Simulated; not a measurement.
# PtSe2 (model cell, started as rutile): from the cell to its phonons, part 2 of 2

Aim: the phonons of PtSe2 (model cell, started as rutile) at a cell relaxed beforehand at this level. After the zone centre comes a 2×2×2 q mesh on a 6×6×12 k mesh.

DFT LDA, scalar-relativistic, plane waves, PAW.

So far. Step 2 (Linear response at the zone centre): Before it was imposed, the acoustic sum rule was missed by 2.7e-5 eV/Å². Small misses are needed for a sound result but don't prove that mesh and cutoff are converged. The lowest optical mode is imaginary, 102.6i cm⁻¹, so the energy falls along it.

The structure was built from a prototype and need not be the compound's stable phase.

**3. The dispersion**

Stability and thermal properties need the whole zone. Linear response on a 2×2×2 q mesh gives force constants as far as a supercell of that size would.

Contents of input.yaml:

```yaml
crystal:
  lattice:
    - [5.6340289577, 0.0, 0.0]
    - [0.0, 5.6340289577, 0.0]
    - [0.0, 0.0, 3.963005764]
  atoms:
    - { symbol: Pt, position: [0.0, 0.0, 0.0] }
    - { symbol: Pt, position: [0.5, 0.5, 0.5] }
    - { symbol: Se, position: [0.309871424, 0.309871424, 0.0] }
    - { symbol: Se, position: [0.690128576, 0.690128576, 0.0] }
    - { symbol: Se, position: [0.809871424, 0.190128576, 0.5] }
    - { symbol: Se, position: [0.190128576, 0.809871424, 0.5] }
kpoints:
  mp_grid: { grid: [6, 6, 12] }
hamiltonian:
  xc: lda
scf:
  occupations: { method: methfessel_paxton, width: 0.2 }
output:
  eigenvalues: true
phonons:
  method: dfpt
  qmesh: [2, 2, 2]
  temperatures: { t_max: 1000, t_step: 50 }
  qpath:
    path:
      - [[0.0, 0.0, 0.0], [0.0, 0.5, 0.0], [0.5, 0.5, 0.0], [0.0, 0.0, 0.0], [0.0, 0.0, 0.5], [0.0, 0.5, 0.5], [0.5, 0.5, 0.5], [0.0, 0.0, 0.5]]
      - [[0.0, 0.5, 0.0], [0.0, 0.5, 0.5]]
      - [[0.5, 0.5, 0.0], [0.5, 0.5, 0.5]]
    npoints: 10
```

Launch:

```bash
> dft run input.yaml --threads 8 --pin off --max-ram 14336MiB --backend cpu --events-out ev --progress --plain --runs-dir out
```

Numbers of over 12 decimals in the logs are rounded to 6 here.

What it wrote:

```text
Warning: phonons: the dynamical matrix that this run interpolates holds no multipole term above the dipole-dipole one, and a site of this crystal is no centre of inversion, so its interpolated transverse optical and acoustic branches and sound speeds can stay off near Gamma, and the density of states and the thermodynamics with them. What a run solves at a wave vector of phonons.qpoints, Gamma apart, where the deck admits one, is free of this, and under fd what a larger phonons.supercell samples
[...]
Crystal: 6 atoms, lattice volume = 125.795 Å³
Basis set: ecut = 420 eV, 2457 PW (Γ), exchange–correlation on 80×80×60 points (8 copies of the dense FFT grid, shifted against one another)
Bands: 60, of which v1, the nominal top of the filled ones, is band 50 counted from 1 (49 counted from 0)
Symmetry: 16 space group operations
k-points: 70 of 432
[...]
SCF iter   1: F=—  HF=-46023.487678 eV  |F-HF|=—  |Δ(HF+E_count)|=         —  Δρ=7.64e-3  dr2=5.16e-2  ethr=1.77e-3  ⟨swp⟩=5.6  Hψ=14322  notcnv=0  defer=1
[...]
SCF iter  11: F=-46023.475070 eV  HF=-46023.475070 eV  |F-HF|=1.46e-11  |Δ(HF+E_count)|=    0.00e0  S|Δr|=    0.00e0  Δρ=2.23e-8  dr2=5.72e-13  ethr=1.00e-12  ⟨swp⟩=9.4  Hψ=19517  notcnv=0
SCF 1 converged in 11 iterations: F = -46023.475070 eV  dr2 = 5.72e-13
[...]
iter 1 solved again at ethr=1.64e-7 eV; its pass at ethr=3.10e-3 eV (dr2=1.64e-4 eV) is discarded
SCF iter   1: F=—  HF=-46023.475070 eV  |F-HF|=—  |Δ(HF+E_count)|=         —  Δρ=6.64e-7  dr2=4.98e-10  ethr=1.64e-7  ⟨swp⟩=3.0  Hψ=23695  notcnv=0
eigensolver tolerance schedule: the retry pair's looser diagonalisation over-reported the residual by 329096.18 of it (diagonalisation noise at an unbounded share of the residual, at the tolerance the schedule requests for it); recorded, not acted on — ethr = c·dr2/N_el stays at c = 1.0e-1
[...]
SCF iter   2: F=—  HF=-46023.475070 eV  |F-HF|=—  |Δ(HF+E_count)|=   7.57e-7  S|Δr|=    0.00e0  Δρ=8.20e-7  dr2=6.68e-10  ethr=1.00e-12  ⟨swp⟩=4.0  Hψ=12065  notcnv=0
[...]
SCF iter   8: F=-46023.475070 eV  HF=-46023.475070 eV  |F-HF|=7.28e-12  |Δ(HF+E_count)|=    0.00e0  S|Δr|=    0.00e0  Δρ=6.97e-8  dr2=5.57e-12  ethr=1.00e-12  ⟨swp⟩=2.0  Hψ=7602  notcnv=0
SCF 2 converged in 8 iterations: F = -46023.475070 eV  dr2 = 5.57e-12
phonons: the bands overlap, so this run is a metal and interpolates without the dipole-dipole term. If the crystal is really an insulator or semiconductor, its LO-TO splitting is missing
NSCF: frozen V_eff on 70 k-points
[...]
DFPT response loops at q = (0, 0, 0) (fractional): preconditioner auto → Kerker (q_TF=auto, 2.626 Å⁻¹) (partly filled bands, converged f_vac=0.032); β = 1.00, the filter's whole step (`scf.mixing.beta` (0.50) is not read by the response loops under this deck's `scf.mixing.preconditioner`; to damp them name `kerker` or `kerker_dos`, under which they read `scf.mixing.beta`, and type it under 1.00, their step now; both keys bind the ground state too); Broyden in place of MSR1
[...]
SCF converged after 11 iterations
[...]
Free energy (F): -46023.475070 eV
[...]
Internal energy: -46023.476566 eV  (E = F + TS)
E sigma→0 (E₀):  -46023.475444 eV
Entropy (-TS):   0.001496 eV (0.249 meV/atom)
Fermi energy:    11.752784 eV
[...]
--- Band table (eV; the first three rows and the last of 70) ---
  k-point 0: bands = [... 46 lower, 10.7517, 11.0967, 11.9979, 11.9979, 12.2803, 14.1352, 14.3318, 14.3318, ... 6 higher]
  k-point 1: bands = [... 46 lower, 10.4009, 11.0800, 11.9572, 11.9572, 12.1533, 13.9843, 13.9843, 14.0539, ... 6 higher]
  k-point 2: bands = [... 46 lower, 10.9079, 11.0320, 11.8067, 11.8067, 11.8285, 13.4582, 13.4582, 13.6640, ... 6 higher]
  k-point 69: bands = [... 46 lower, 11.4841, 11.4841, 11.6065, 11.6065, 12.6780, 12.6780, 12.7798, 12.7798, ... 6 higher]
--- Phonons (Γ-DFPT): 4 representative perturbations + reference (Σ response iterations 14) ---
  ASR residual: 2.485e-5 → 0.000e0 eV/Å²; symmetrization residual: 2.150e-5 eV/Å²
  ASR residual per site (eV/Å²): 2.49e-5 2.49e-5 1.46e-5 1.46e-5 1.46e-5 1.46e-5
[...]
--- Phonons (arbitrary-q DFPT): 6 irreducible q on the 2×2×2 mesh ---
  q = [0.0000, 0.0000, 0.0000] (star 1, of the zone-centre solve; hermiticity 2.83e-6, symmetrization 3.36e-12): -102.61 -102.61 -96.60 -89.36 -0.00 0.00 0.00 71.54 111.89 111.89 170.43 170.43 216.08 227.35 228.64 228.64 240.24 253.66
  q = [0.0000, 0.0000, -0.5000] (star 1, 4 solved perturbations in 462 linear systems a pass and spin channel, the states on 140 of 432 k-point pairs; hermiticity 1.48e-6, symmetrization 2.04e-12): -95.46 -95.46 -85.37 -85.37 62.47 62.47 71.78 71.78 126.76 126.76 191.71 191.71 202.33 202.33 203.12 203.12 247.76 247.76
  q = [0.0000, -0.5000, 0.0000] (star 2, 6 solved perturbations on 140 of 432 k-point pairs; hermiticity 2.55e-6, symmetrization 2.56e-13): -110.22 -110.22 -104.36 -104.36 42.55 42.55 73.32 73.32 81.64 81.64 175.13 175.13 217.65 217.65 229.65 229.65 243.67 243.67
[...]
sum rule: each row above includes the acoustic sum rule's correction from the zone centre's row sums; it moved no ω² by more than (0.24 cm⁻¹)²
  mesh force constants: q→R imaginary residual 7.93e-18; ASR residual 2.485e-5 → 0.000e0 eV/Å²; symmetrization residual 9.770e-15 eV/Å²
  interpolated dispersion: 93 rows × 18 modes
  density of states and harmonic sums: on the 12×12×16 q-mesh, interpolated from the force constants of a 2×2×2 supercell (no non-analytic term)
  largest difference from the sums on the solved wave vectors: F 1.62e-1 eV, S 2.10e-4 and C_V 4.82e-5 eV/K
  zero-point energy: 0.134735 eV/cell   skipped modes (ω ≤ 0): 1037, of them read as no rigid motion or as one in doubt: 1034 (4.067e0 modes/cell left out, lowest -110.22 cm⁻¹)   left out of the sums: 2.26e-1 of the cell's modes: C_V's classical limit lies that fraction below 3 k_B per atom; for a crystal, a wire or a layer, F and S can be off by more, and a phonons.interpolated_qmesh denser along its periods is the remedy for the sampling
```

It took 14 min on 8 threads of Arm Neoverse N1, shared host; peak memory 3 GiB.

This step gave:

```yaml
sum_rule_residual_before_enforcement: 2.49e-5 eV/Å²
lowest_frequency_on_the_path: -110.2 cm⁻¹
highest_frequency_on_the_path_or_at_a_solved_wavevector: 253.7 cm⁻¹
lowest_mode_on_the_q_mesh_acoustic_modes_at_gamma_apart: -110.2 cm⁻¹
```

Frequencies (cm⁻¹) solved at each irreducible wavevector; negative means imaginary. Frequencies by wavevector, by row:

| q in reciprocal lattice units | star | mode 1 | mode 2 | mode 3 | mode 4 | mode 16 | mode 17 | mode 18 |
| --- | --- | --- | --- | --- | --- | --- | --- | --- |
| 0 0 0 | 1 | -102.6 | -102.6 | -96.6 | -89.4 | 228.6 | 240.2 | 253.7 |
| 0 0 -0.5 | 1 | -95.5 | -95.5 | -85.4 | -85.4 | 203.1 | 247.8 | 247.8 |
| 0 -0.5 0 | 2 | -110.2 | -110.2 | -104.4 | -104.4 | 229.7 | 243.7 | 243.7 |
| 0 -0.5 -0.5 | 2 | -102.8 | -102.8 | -96.2 | -96.2 | 219.3 | 246.1 | 246.1 |
| -0.5 -0.5 0 | 1 | -109.6 | -109.6 | -96.6 | -96.6 | 236.2 | 237.5 | 237.5 |
| -0.5 -0.5 -0.5 | 1 | -103.1 | -103.1 | -95.3 | -95.3 | 206 | 252.5 | 252.5 |

Interpolated from a 2×2×2 q mesh, rough between the solved points. The phonon branches at the labelled points (cm⁻¹):

| point | branch 1 | branch 2 | branch 3 | branch 4 | branch 15 | branch 16 | branch 17 | branch 18 |
| --- | --- | --- | --- | --- | --- | --- | --- | --- |
| Γ | -103 | -103 | -97 | -89 | 229 | 229 | 240 | 254 |
| halfway | -106 | -106 | -102 | -96 | 227 | 235 | 236 | 251 |
| X | -110 | -110 | -104 | -104 | 230 | 230 | 244 | 244 |
| halfway | -110 | -110 | -101 | -101 | 234 | 234 | 241 | 241 |
| M | -110 | -110 | -97 | -97 | 236 | 236 | 238 | 238 |
| halfway | -109 | -108 | -103 | -97 | 229 | 234 | 237 | 248 |
| Γ | -103 | -103 | -97 | -89 | 229 | 229 | 240 | 254 |
| halfway | -97 | -95 | -95 | -92 | 218 | 226 | 242 | 251 |
| Z | -96 | -96 | -85 | -85 | 203 | 203 | 248 | 248 |
| halfway | -99 | -99 | -91 | -91 | 214 | 214 | 247 | 247 |
| R | -103 | -103 | -96 | -96 | 219 | 219 | 246 | 246 |
| halfway | -103 | -103 | -96 | -96 | 212 | 212 | 250 | 250 |
| A | -103 | -103 | -95 | -95 | 206 | 206 | 252 | 252 |
| halfway | -102 | -100 | -94 | -92 | 209 | 219 | 243 | 253 |
| Z | -96 | -96 | -85 | -85 | 203 | 203 | 248 | 248 |
| jump to X | -110 | -110 | -104 | -104 | 230 | 230 | 244 | 244 |
| halfway | -105 | -105 | -102 | -102 | 227 | 227 | 245 | 245 |
| R | -103 | -103 | -96 | -96 | 219 | 219 | 246 | 246 |
| jump to M | -110 | -110 | -97 | -97 | 236 | 236 | 238 | 238 |
| halfway | -101 | -101 | -100 | -100 | 217 | 217 | 250 | 250 |
| A | -103 | -103 | -95 | -95 | 206 | 206 | 252 | 252 |

Tetrahedra on a 12×12×16 mesh, mean over bins of 5 cm-1. Interpolated from a 2×2×2 q mesh, rough between the solved points. The phonon density of states by wavenumber; read off at these points:

| wavenumber (cm⁻¹) | phonon density of states (1/cm⁻¹/cell) |
| --- | --- |
| -112 | 0.00251 |
| -102 | 0.337 |
| -98 | 0.255 |
| -78 | 0 |
| -62 | 0 |
| -42 | 0 |
| -28 | 0.0018 |
| -8 | 0.00211 |
| 8 | 0.0038 |
| 28 | 0.0241 |
| 42 | 0.0466 |
| 62 | 0.0537 |
| 72 | 0.107 |
| 78 | 0.0978 |
| 98 | 0.0533 |
| 112 | 0.0257 |
| 132 | 0.0238 |
| 148 | 3.0e-5 |
| 168 | 2.0e-5 |
| 182 | 0.102 |
| 202 | 0.120 |
| 208 | 0.124 |
| 218 | 0.119 |
| 238 | 0.0546 |
| 248 | 0.163 |
| 252 | 0.0741 |

The partial phonon density of states has structure finer than the step of the table below, so its rows give means over 10 cm⁻¹, whole bins alone (the curve runs from -120 to 271 cm⁻¹). Peaks (cm⁻¹: height): Pt -103.0: 0.0213, 57.1: 0.0639, 74.3: 0.0863, 101.4: 0.0539, 123.5: 0.0257, 227.0: 0.0262; Se -100.5: 0.284, 180.2: 0.0919, 204.8: 0.101, 246.6: 0.131.

Phonopy on the run's constants, 11x11x15 mesh, Gaussian sigma 2.8 cm-1. Interpolated from a 2×2×2 q mesh, rough between the solved points. Table of partial phonon density of states by wavenumber; means over each step; values in 1/cm⁻¹/cell:

| wavenumber (cm⁻¹) | Pt | Se |
| --- | --- | --- |
| -110 | 0.0111 | 0.0718 |
| -100 | 0.0158 | 0.236 |
| -90 | 0.00289 | 0.0600 |
| -80 | 1.1e-4 | 0.00153 |
| -70 | 0 | 0 |
| -60 | 0 | 0 |
| -50 | 0 | 0 |
| -40 | 8.7e-5 | 3.3e-5 |
| -30 | 0.00117 | 4.7e-4 |
| -20 | 0.00193 | 8.4e-4 |
| -10 | 8.3e-4 | 3.6e-4 |
| 0 | 7.7e-4 | 3.8e-4 |
| 10 | 0.00456 | 0.00269 |
| 20 | 0.00997 | 0.00619 |
| 30 | 0.0178 | 0.0101 |
| 40 | 0.0283 | 0.0140 |
| 50 | 0.0475 | 0.0185 |
| 60 | 0.0535 | 0.0166 |
| 70 | 0.0548 | 0.0173 |
| 80 | 0.0623 | 0.0163 |
| 90 | 0.0335 | 0.00845 |
| 100 | 0.0487 | 0.0109 |
| 110 | 0.0340 | 0.00772 |
| 120 | 0.0216 | 0.00577 |
| 130 | 0.0222 | 0.00473 |
| 140 | 0.0124 | 0.00159 |
| 150 | 0.00129 | 8.8e-5 |
| 160 | 1.4e-6 | 2.2e-4 |
| 170 | 4.5e-4 | 0.0302 |
| 180 | 0.00392 | 0.0875 |
| 190 | 0.00633 | 0.0628 |
| 200 | 0.0140 | 0.0652 |
| 210 | 0.0212 | 0.0909 |
| 220 | 0.0203 | 0.0947 |
| 230 | 0.0232 | 0.0730 |
| 240 | 0.0141 | 0.0771 |
| 250 | 0.00895 | 0.0993 |
| 260 | 3.8e-4 | 0.00620 |

Symmetry leaves 6 wavevectors to solve. The lowest mode among them, the acoustic zeros apart, lies at q = (0, -0.5, 0) and is imaginary, 110.2i cm⁻¹, so the energy falls along it.

**4. Summary of results**

```
space group (within 0.01 Å)                             : P4_2/mnm
volume per atom                                         : 21.0 Å³
electronic character                                    : no gap on this mesh
highest optical mode at the zone centre (no LO-TO term) : 254 cm⁻¹
lowest optical zone-centre mode                         : -103 cm⁻¹
lowest mode on the q mesh (acoustic modes at Γ apart)   : -110 cm⁻¹
highest frequency on the path or at a solved wavevector : 254 cm⁻¹
imaginary modes on the 2×2×2 q mesh                     : yes
```

Modes are clearly imaginary (beyond 10i cm⁻¹) at 6 of the 6 irreducible wavevectors, most at q = (0, -0.5, 0) (110.2i cm⁻¹), so this structure is not a minimum of the energy. The optical modes at Γ span -103 to 254 cm⁻¹ (negative means imaginary). The highest mode in this list at Γ, 253.7 cm⁻¹, is mostly motion of Se (100 % of the kinetic energy). The q mesh stands for a supercell only 7.9 Å across, so branches between the solved wavevectors are rough. With no gap, or one that is small against the smearing, the frequencies hang on the k mesh and the smearing, most of all near Kohn anomalies. A semilocal functional can close a gap that the real compound would have, so the metallic treatment may be an artefact of the level. Spin-orbit coupling is left out, which can matter for the heavy elements here. The starting cell was built on a prototype and not taken from a measurement, so the phase need not exist. These are harmonic frequencies at zero temperature: anharmonic shifts, linewidths and thermal expansion are left out.

[Logs are printed without paths, hosts, clocks, repeated set-up lines and the standing remarks that a program may print on its own settings, such as how far it seeks lower states.]

[Hosts, paths, dates, database ids (printed as entryN), source tags and the programs' standing remarks are cut or masked in the printed files.]
